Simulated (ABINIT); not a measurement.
# K2LiAlH6 (Fm-3m): a self-consistent loop beyond G0W0, cycle by cycle

Wanted: G0W0 and self-consistent gaps of K2LiAlH6 (Fm-3m), with the cost of the cycles.

Method: LDA and many-body steps on it, plane waves, in ABINIT 10.8.3.

## 1. Set-up

The structure is cubic, space group Fm-3m (No. 225). The conventional cell has a = 7.761 Å, b = 7.761 Å, c = 7.761 Å, α = 90.00°, β = 90.00°, γ = 90.00°. Nearest to K lie 12 H at 2.75 Å. Nearest to Li lie 6 H at 2.11 Å. Al has 6 H at 1.77 Å nearest. Nearest to H lie 1 Al at 1.77 Å and 1 Li at 2.11 Å and 4 H at 2.50 Å and 4 K at 2.75 Å. Farther neighbours are not listed.

The cell and positions are those that the Materials Project relaxed with its own functionals (PBE, PBE+U or r2SCAN), kept fixed.

## 2. Empty states on the mesh, 2×2×2 mesh, 100 bands

This step: ABINIT 10.8.3; DFT, LDA, plane waves, norm-conserving pseudopotentials.

The sums over transitions need many empty states on a uniform mesh; this step solves for them.

run.abi reads:

```
acell 3*1.0 Angstrom
rprim 
  -0.000000000000 3.880349530400 3.880349530400
  3.880349530400 0.000000000000 3.880349530400
  3.880349530400 3.880349530400 0.000000000000
ntypat 4
znucl 19 3 13 1
natom 10
typat 1 1 2 3 4 4 4 4 4 4
xred 
  0.750000000000 0.750000000000 0.750000000000
  0.250000000000 0.250000000000 0.250000000000
  0.500000000000 0.500000000000 0.500000000000
  0.000000000000 -0.000000000000 -0.000000000000
  0.772107360000 0.227892640000 0.227892640000
  0.772107360000 0.227892640000 0.772107360000
  0.227892640000 0.772107360000 0.772107360000
  0.227892640000 0.772107360000 0.227892640000
  0.227892640000 0.227892640000 0.772107360000
  0.772107360000 0.772107360000 0.227892640000
pp_dirpath "pseudos"
pseudos "K.upf, Li.upf, Al.upf, H.upf"
ecut 33
ngkpt 2 2 2
nshiftk 1
shiftk 0 0 0
kptopt 1
chksymbreak 0
iscf -2
irdden 1
istwfk *1
nband 100
nbdbuf 8
tolwfr 1e-09
nstep 60
prtvol 0
indata_prefix "in"
outdata_prefix "out"
tmpdata_prefix "tmp"
```

Command:

```bash
$ OMP_NUM_THREADS=1 mpirun -n 4 abinit run.abi > log
```

Numbers of over 12 decimals in the logs are rounded to 6 here.

The log of the run:

```text
.Version 10.8.3 of ABINIT. v10.8.2 released Aug 2026.

 Symmetries : space group Fm -3 m (#225); Bravais cF (face-center cubic)
[... echo of the input left out ...]
== DATASET  1 ==================================================================
-   mpi_nproc: 4, omp_nthreads: 1 (-1 if OMP is not activated)
-    --> not optimal distribution: autoparal keyword recommended in input file <--

--- !DatasetInfo
iteration_state: {dtset: 1, }
dimensions: {natom: 10, nkpt: 3, mband: 100, nsppol: 1, nspinor: 1, nspden: 1, mpw: 7144, }
cutoff_energies: {ecut:  33.0, pawecutdg:  -1.0, }
[...]
1.29553    1.32740    1.40370    1.43364    1.43364    1.43364    1.44157    1.44157
   1.44157    1.45747    1.45747    1.50270    1.50270    1.50270    1.51033    1.52230
   1.52230    1.52230    1.57479    1.57501
 prteigrs : prtvol=0 or 1, do not print more k-points.

== END DATASET(S) ==============================================================
================================================================================

 -outvars: echo values of variables after computation  --------
            nband         100
             nkpt           3
          spgroup         225
 [... the other variables as echoed above ...]

 Calculation completed.
```

Wall time 45 s (4 MPI ranks of Arm Neoverse N1, shared host); peak memory 0.36 GiB.

This step gave:

- gap: 2.154 eV
- k of the valence top: 0.5, 0.5, 0
- k of the conduction bottom: 0, 0, 0
- least direct gap: 2.726 eV
- k points computed: 3
- lowest point of the top converged band, above the valence top: 36.80 eV

On this mesh the gap is 2.154 eV.

The density comes from a self-consistent run that is not shown.

## 3. Screening, 2×2×2 mesh, 92 bands, screening to 106.1 eV

The RPA dielectric matrix is built and inverted for each q.

This step: RPA screening on LDA, plane waves, norm-conserving pseudopotentials.

run.abi, as its differences from that of step 2:

```diff
@@ -28,10 +28,11 @@
 chksymbreak 0
-iscf -2
-irdden 1
 istwfk *1
-nband 100
-nbdbuf 8
-tolwfr 1e-09
-nstep 60
-prtvol 0
+occopt 1
+irdwfk 1
+optdriver 3
+nband 92
+ecuteps 3.9
+inclvkb 2
+awtr 1
+symchi 1
 indata_prefix "in"
```

The log of the run:

```text
.Version 10.8.3 of ABINIT. v10.8.2 released Aug 2026.

 Symmetries : space group Fm -3 m (#225); Bravais cF (face-center cubic)
[... echo of the input left out ...]
== DATASET  1 ==================================================================
-   mpi_nproc: 4, omp_nthreads: 1 (-1 if OMP is not activated)

--- !DatasetInfo
iteration_state: {dtset: 1, }
dimensions: {natom: 10, nkpt: 3, mband: 92, nsppol: 1, nspinor: 1, nspden: 1, mpw: 7144, }
cutoff_energies: {ecut:  33.0, pawecutdg:  -1.0, }
electrons: {nelect:   3.00000000E+01, charge:   0.00000000E+00, occopt:   1.00000000E+00, tsmear:   1.00000000E-02, }

 SCREENING: Calculation of the susceptibility and dielectric matrices

 Based on a program developped by R.W. Godby, V. Olevano, G. Onida, and L. Reining.
 Incorporated in ABINIT by V. Olevano, G.-M. Rignanese, and M. Torrent.
.Using double precision arithmetic ; gwpc =  8

[... cell and pseudopotentials left out ...]
--------------------------------------------------------------------------------

 ==== K-mesh for the wavefunctions ====
 Number of points in the irreducible wedge :     3
[... list of points left out ...]
 Together with 48 symmetry operations and time-reversal symmetry
 yields     8 points in the full Brillouin Zone.

 ==== Q-mesh for the screening function ====
 Number of points in the irreducible wedge :     3
[... list of points left out ...]
 Together with 48 symmetry operations and time-reversal symmetry
 yields     8 points in the full Brillouin Zone.

 setmesh: FFT mesh size selected  =    36x   36x   36
          total number of points  =        46656

 vcoul_init : cutoff-mode = AUXILIARY_FUNCTION
 q-points for optical limit:   1
     1)      0.000010    0.000020    0.000030

- screening: taking advantage of time-reversal symmetry
- Maximum band index for partially occupied states nbvw = 15
- Remaining bands to be divided among processors   nbcw = 77
- Number of bands treated by each node ~19

 Number of electrons calculated from density =   30.0000; Expected =   30.0000
 average of density, n =  0.038044
 r_s =    1.8445
 omega_plasma =   18.8147 [eV]

 calculating chi0 at frequencies [eV] :
  1    0.000000E+00    0.000000E+00
  2    0.000000E+00    1.881467E+01

--------------------------------------------------------------------------------
  q-point number  1        q = ( 0.000000, 0.000000, 0.000000) [r.l.u.]
--------------------------------------------------------------------------------
[... chi0 elements left out ...]
 For q-point:  0.000010 0.000020 0.000030
  dielectric constant =   4.2389
  dielectric constant without local fields =   4.8302

  Average fulfillment of the sum rule on Im[epsilon] for q-point    1 :     60.35  [%]
[... wings left out ...]
  q-point number  2        q = ( 0.500000, 0.000000, 0.000000) [r.l.u.]
--------------------------------------------------------------------------------
[... chi0 elements left out ...]
  Average fulfillment of the sum rule on Im[epsilon] for q-point    2 :     66.69  [%]

 [... 1 further q-points ...]
```

Elapsed: 18 s, on 4 MPI ranks; peak memory 1 GiB; 71 s of CPU time.

Numbers from this step:

* ε∞ with local fields, on this mesh, along the program's q direction: 4.239
* the same without local fields: 4.830
* plasma frequency: 18.81 eV
* plane waves in the screening matrix: 283

Local fields lower ε∞ by 12 %. On a Γ-centred mesh this coarse the value itself is usually too large, while a short band sum pulls it down.

## 4. G0W0

The self-energy is evaluated for the states that the input lists, and the levels follow from it, in one-shot runs by the linearised quasiparticle equation.

This step: G0W0 on LDA, plane waves, norm-conserving pseudopotentials.

run.abi, as its differences from that of step 3:

```diff
@@ -31,8 +31,17 @@
 irdwfk 1
-optdriver 3
+optdriver 4
 nband 92
+gwcalctyp 0
+ecutsigx 33
+symsigma 1
+nkptgw 2
+kptgw 
+  0.5000000000 0.5000000000 0.0000000000
+  0.0000000000 0.0000000000 0.0000000000
+bdgw 
+  14 18
+  14 19
 ecuteps 3.9
-inclvkb 2
-awtr 1
-symchi 1
+irdscr 1
+ppmodel 1
 indata_prefix "in"
```

The log of the run:

```text
.Version 10.8.3 of ABINIT. v10.8.2 released Aug 2026.

 Symmetries : space group Fm -3 m (#225); Bravais cF (face-center cubic)
[... echo of the input left out ...]
== DATASET  1 ==================================================================
-   mpi_nproc: 4, omp_nthreads: 1 (-1 if OMP is not activated)

--- !DatasetInfo
iteration_state: {dtset: 1, }
dimensions: {natom: 10, nkpt: 3, mband: 92, nsppol: 1, nspinor: 1, nspden: 1, mpw: 7144, }
cutoff_energies: {ecut:  33.0, pawecutdg:  -1.0, }
electrons: {nelect:   3.00000000E+01, charge:   0.00000000E+00, occopt:   1.00000000E+00, tsmear:   1.00000000E-02, }

 SIGMA: Calculation of the GW corrections

 Based on a program developped by R.W. Godby, V. Olevano, G. Onida, and L. Reining.
 Incorporated in ABINIT by V. Olevano, G.-M. Rignanese, and M. Torrent.
.Using double precision arithmetic ; gwpc =  8

[... cell and pseudopotentials left out ...]
--------------------------------------------------------------------------------

 ==== K-mesh for the wavefunctions ====
 Number of points in the irreducible wedge :     3
[... list of points left out ...]
 Together with 48 symmetry operations and time-reversal symmetry
 yields     8 points in the full Brillouin Zone.

 ==== Q-mesh for screening function ====
 Number of points in the irreducible wedge :     3
[... list of points left out ...]
 Together with 48 symmetry operations and time-reversal symmetry
 yields     8 points in the full Brillouin Zone.

 vcoul_init : cutoff-mode = AUXILIARY_FUNCTION
 q-points for optical limit:   1
     1)      0.000010    0.000020    0.000030
 setmesh: FFT mesh size selected  =    54x   54x   54
          total number of points  =       157464

 Number of electrons calculated from density =   30.0000; Expected =   30.0000
 average of density, n =  0.038044
 r_s =    1.8445
 omega_plasma =   18.8147 [eV]

 === KS Band Gaps ===
  >>>> For spin  1
   Minimum direct gap =   2.7262 [eV], located at k-point      :   0.0000  0.0000  0.0000
   Fundamental gap    =   2.1545 [eV], Top of valence bands at :   0.5000  0.5000  0.0000
                                       Bottom of conduction at :   0.0000  0.0000  0.0000
 SIGMA fundamental parameters:
 PLASMON POLE MODEL  1
 number of plane-waves for SigmaX                 7119
 number of plane-waves for SigmaC and W            283
 number of plane-waves for wavefunctions          7119
 number of bands                                    92
 number of independent spin polarizations            1
 number of spinorial components                      1
 number of k-points in IBZ                           3
 number of q-points in IBZ                           3
 number of symmetry operations                      48
 number of k-points in BZ                            8
 number of q-points in BZ                            8
 number of frequencies for dSigma/dE                 9
 frequency step for dSigma/dE [eV]                0.25
 number of omega for Sigma on real axis              0
 max omega for Sigma on real axis  [eV]           0.00
 zcut for avoiding poles [eV]                     0.10

 EPSILON^-1 parameters (SCR file):
 dimension of the eps^-1 matrix on file            283
 dimension of the eps^-1 matrix used               283
 number of plane-waves for wavefunctions          7119
 number of bands                                    92
 number of q-points in IBZ                           3
 number of frequencies                               2
 number of real frequencies                          1
 number of imag frequencies                          1

 matrix elements of self-energy operator (all in [eV])

 Perturbative Calculation

--- !SelfEnergy_ee
iteration_state: {dtset: 1, }
kpoint     : [   0.500,    0.500,    0.000, ]
spin       : 1
KS_gap     :    3.368
QP_gap     :    5.587
Delta_QP_KS:    2.219
data: !SigmaeeData |
     Band     E0 <VxcDFT>   SigX SigC(E0)      Z dSigC/dE  Sig(E)    E-E0       E
       14  -0.020 -10.407 -13.655   2.142   0.778  -0.285 -11.267  -0.861  -0.881
       15   2.200 -11.328 -14.264   1.956   0.801  -0.249 -12.113  -0.784   1.416
       16   5.569  -8.666  -3.769  -3.180   0.835  -0.198  -7.232   1.435   7.003
       17   6.928  -8.995  -3.828  -3.296   0.825  -0.211  -7.451   1.545   8.473
       18   6.928  -8.995  -3.828  -3.296   0.825  -0.211  -7.451   1.545   8.473

--- !SelfEnergy_ee
iteration_state: {dtset: 1, }
kpoint     : [   0.000,    0.000,    0.000, ]
spin       : 1
KS_gap     :    2.726
QP_gap     :    4.623
Delta_QP_KS:    1.897
data: !SigmaeeData |
     Band     E0 <VxcDFT>   SigX SigC(E0)      Z dSigC/dE  Sig(E)    E-E0       E
       14   1.629 -10.927 -13.778   1.931   0.805  -0.242 -11.668  -0.741   0.888
       15   1.629 -10.927 -13.778   1.931   0.805  -0.242 -11.668  -0.741   0.888
       16   4.355  -8.665  -4.226  -3.040   0.826  -0.211  -7.509   1.156   5.511
       17   7.342  -8.598  -3.679  -3.344   0.820  -0.220  -7.307   1.291   8.633
       18   7.342  -8.598  -3.679  -3.344   0.820  -0.220  -7.307   1.291   8.633
       19   7.342  -8.598  -3.679  -3.344   0.820  -0.220  -7.307   1.291   8.633

== END DATASET(S) ==============================================================
================================================================================

 -outvars: echo values of variables after computation  --------
           etotal      0.0000000000E+00
            nband          92
             nkpt           3
          spgroup         225
 [... the other variables as echoed above ...]

 Calculation completed.
```

Elapsed: 12 s, on 4 MPI ranks; peak memory 0.85 GiB.

This step gave:

```yaml
g0w0_gap_on_the_points_computed: 4.095 eV
starting_gap_on_the_mesh: 2.154 eV
k_of_the_valence_top: 0.5, 0.5, 0
k_of_the_conduction_bottom: 0, 0, 0
z_at_the_valence_top: 0.801
z_at_the_conduction_bottom: 0.826
least_direct_g0w0_gap_on_the_computed_points: 4.623 eV
```

The gap on the mesh goes from 2.15 eV to 4.10 eV, a correction of +1.94 eV.

## 5. evGW0, cycle 1

This step: evGW0 on LDA, plane waves, norm-conserving pseudopotentials.

run.abi, as its differences from that of step 4:

```diff
@@ -33,12 +33,14 @@
 nband 92
-gwcalctyp 0
+gwcalctyp 10
 ecutsigx 33
 symsigma 1
-nkptgw 2
+nkptgw 3
 kptgw 
+  0.0000000000 0.0000000000 0.0000000000
+  0.5000000000 0.0000000000 0.0000000000
   0.5000000000 0.5000000000 0.0000000000
-  0.0000000000 0.0000000000 0.0000000000
 bdgw 
-  14 18
-  14 19
+  10 19
+  10 19
+  10 19
 ecuteps 3.9
```

The log of the run:

```text
.Version 10.8.3 of ABINIT. v10.8.2 released Aug 2026.

 Symmetries : space group Fm -3 m (#225); Bravais cF (face-center cubic)
[... echo of the input left out ...]
== DATASET  1 ==================================================================
-   mpi_nproc: 4, omp_nthreads: 1 (-1 if OMP is not activated)

--- !DatasetInfo
iteration_state: {dtset: 1, }
dimensions: {natom: 10, nkpt: 3, mband: 92, nsppol: 1, nspinor: 1, nspden: 1, mpw: 7144, }
cutoff_energies: {ecut:  33.0, pawecutdg:  -1.0, }
electrons: {nelect:   3.00000000E+01, charge:   0.00000000E+00, occopt:   1.00000000E+00, tsmear:   1.00000000E-02, }

 SIGMA: Calculation of the GW corrections

 Based on a program developped by R.W. Godby, V. Olevano, G. Onida, and L. Reining.
 Incorporated in ABINIT by V. Olevano, G.-M. Rignanese, and M. Torrent.
.Using double precision arithmetic ; gwpc =  8

[... cell and pseudopotentials left out ...]
--------------------------------------------------------------------------------

 ==== K-mesh for the wavefunctions ====
 Number of points in the irreducible wedge :     3
[... list of points left out ...]
 Together with 48 symmetry operations and time-reversal symmetry
 yields     8 points in the full Brillouin Zone.

 ==== Q-mesh for screening function ====
 Number of points in the irreducible wedge :     3
[... list of points left out ...]
 Together with 48 symmetry operations and time-reversal symmetry
 yields     8 points in the full Brillouin Zone.

 vcoul_init : cutoff-mode = AUXILIARY_FUNCTION
 q-points for optical limit:   1
     1)      0.000010    0.000020    0.000030
 setmesh: FFT mesh size selected  =    54x   54x   54
          total number of points  =       157464

 Number of electrons calculated from density =   30.0000; Expected =   30.0000
[...]
--- !SelfEnergy_ee
iteration_state: {dtset: 1, }
kpoint     : [   0.500,    0.000,    0.000, ]
spin       : 1
KS_gap     :    4.144
QP_gap     :    6.227
Delta_QP_KS:    2.083
data: !SigmaeeData |
     Band     E_DFT   <VxcDFT>   E(N-1)  <Hhartree>   SigX  SigC[E(N-1)]    Z     dSigC/dE  Sig[E(N)]  DeltaE  E(N)_pert E(N)_diago
[...]
--- !SelfEnergy_ee
iteration_state: {dtset: 1, }
kpoint     : [   0.500,    0.500,    0.000, ]
spin       : 1
KS_gap     :    3.368
QP_gap     :    5.587
Delta_QP_KS:    2.219
data: !SigmaeeData |
     Band     E_DFT   <VxcDFT>   E(N-1)  <Hhartree>   SigX  SigC[E(N-1)]    Z     dSigC/dE  Sig[E(N)]  DeltaE  E(N)_pert E(N)_diago
[...]
18     6.928    -8.995     6.928    15.923    -3.828    -3.296     0.825    -0.211    -7.451     1.545     8.473     8.799
       19     7.710    -9.785     7.710    17.494    -4.135    -3.305     0.830    -0.205    -7.838     1.946     9.656    10.054

 New Fermi energy :        1.281621E-01 Ha ,    3.487468E+00 eV

 === QP Band Gaps ===
  >>>> For spin  1
   Minimum direct gap =   5.0457 [eV], located at k-point      :   0.0000  0.0000  0.0000
   Fundamental gap    =   4.5340 [eV], Top of valence bands at :   0.5000  0.5000  0.0000
                                       Bottom of conduction at :   0.0000  0.0000  0.0000

 writing QP data on file : out_QPS

 Convergence of QP corrections
 >>>>> For spin  1 <<<<<
.  kptgw no:  1; Maximum DeltaE = (   0.000   0.000) for band index:  9
.  kptgw no:  2; Maximum DeltaE = (   1.291  -0.000) for band index:  9
.  kptgw no:  3; Maximum DeltaE = (  -1.070   0.002) for band index: 10

== END DATASET(S) ==============================================================
================================================================================

 -outvars: echo values of variables after computation  --------
           etotal      0.0000000000E+00
            nband          92
             nkpt           3
          spgroup         225
 [... the other variables as echoed above ...]

 Calculation completed.
```

Wall time 27 s (4 MPI ranks); peak memory 1.1 GiB; 1.8 min of CPU time.

Numbers from this step:

```
quasiparticle gap on the points computed              : 4.534 eV
gap of the density functional on the mesh             : 2.154 eV
k of the valence top                                  : 0.5, 0.5, 0
k of the conduction bottom                            : 0, 0, 0
Z at the valence top                                  : 0.801
Z at the conduction bottom                            : 0.826
least direct quasiparticle gap on the computed points : 5.045 eV
```

Against G0W0 in ABINIT (2×2×2 mesh, 92 bands, screening to 106.1 eV, Godby-Needs plasmon pole), the gap moves by +0.439 eV. This first cycle still uses the starting levels; it takes the full correction, at all points of the mesh, and its linearised value is 4.095 eV.

## 6. evGW0, cycle 2

The corrected levels of the last cycle go back in.

run.abi, as its differences from that of step 5:

```diff
@@ -48,2 +48,3 @@
 ppmodel 1
+irdqps 1
 indata_prefix "in"
```

The log of the run:

```text
.Version 10.8.3 of ABINIT. v10.8.2 released Aug 2026.

 Symmetries : space group Fm -3 m (#225); Bravais cF (face-center cubic)
[... echo of the input left out ...]
== DATASET  1 ==================================================================
-   mpi_nproc: 4, omp_nthreads: 1 (-1 if OMP is not activated)

--- !DatasetInfo
iteration_state: {dtset: 1, }
dimensions: {natom: 10, nkpt: 3, mband: 92, nsppol: 1, nspinor: 1, nspden: 1, mpw: 7144, }
cutoff_energies: {ecut:  33.0, pawecutdg:  -1.0, }
[...]
Convergence of QP corrections
 >>>>> For spin  1 <<<<<
.  kptgw no:  1; Maximum DeltaE = (   0.000   0.000) for band index:  8
.  kptgw no:  2; Maximum DeltaE = (  -0.137   0.000) for band index:  9
.  kptgw no:  3; Maximum DeltaE = (   0.083  -0.000) for band index: 10

== END DATASET(S) ==============================================================
================================================================================

 -outvars: echo values of variables after computation  --------
           etotal      0.0000000000E+00
            nband          92
             nkpt           3
          spgroup         225
 [... the other variables as echoed above ...]

 Calculation completed.
```

It took 27 s on 4 MPI ranks; peak memory 1.1 GiB; 1.8 min of CPU time.

Numbers from this step:

```
quasiparticle gap on the points computed              : 4.34 eV
gap of the density functional on the mesh             : 2.154 eV
k of the valence top                                  : 0.5, 0.5, 0
k of the conduction bottom                            : 0, 0, 0
least direct quasiparticle gap on the computed points : 4.855 eV
```

Against the cycle before, the gap moves by −0.194 eV.

(Continued in part 2 of 3.)

[Paths, hosts, dates, memory and timing lines, banners, echoed tables and standing remarks are left out of the program output.]

[Logs are printed without paths, hosts, clocks, repeated set-up lines and the standing remarks that a program may print on its own settings, such as how far it seeks lower states.]

[Runs of the session that timed out or met a known fault of the program may be left out.]

[Hosts, paths, dates, database ids (printed as entryN), source tags and the programs' standing remarks are cut or masked in the printed files.]

[G0W0 gaps are taken among the corrected bands and points alone; a level outside them can change the order at an edge.]

[Where the unnamed code stands beside ABINIT at settings called matched, ABINIT's density can come from a denser mesh and the files from another edition; pairs whose starting gaps differed by over 0.03 eV were left out, so agreement reads better than it is.]
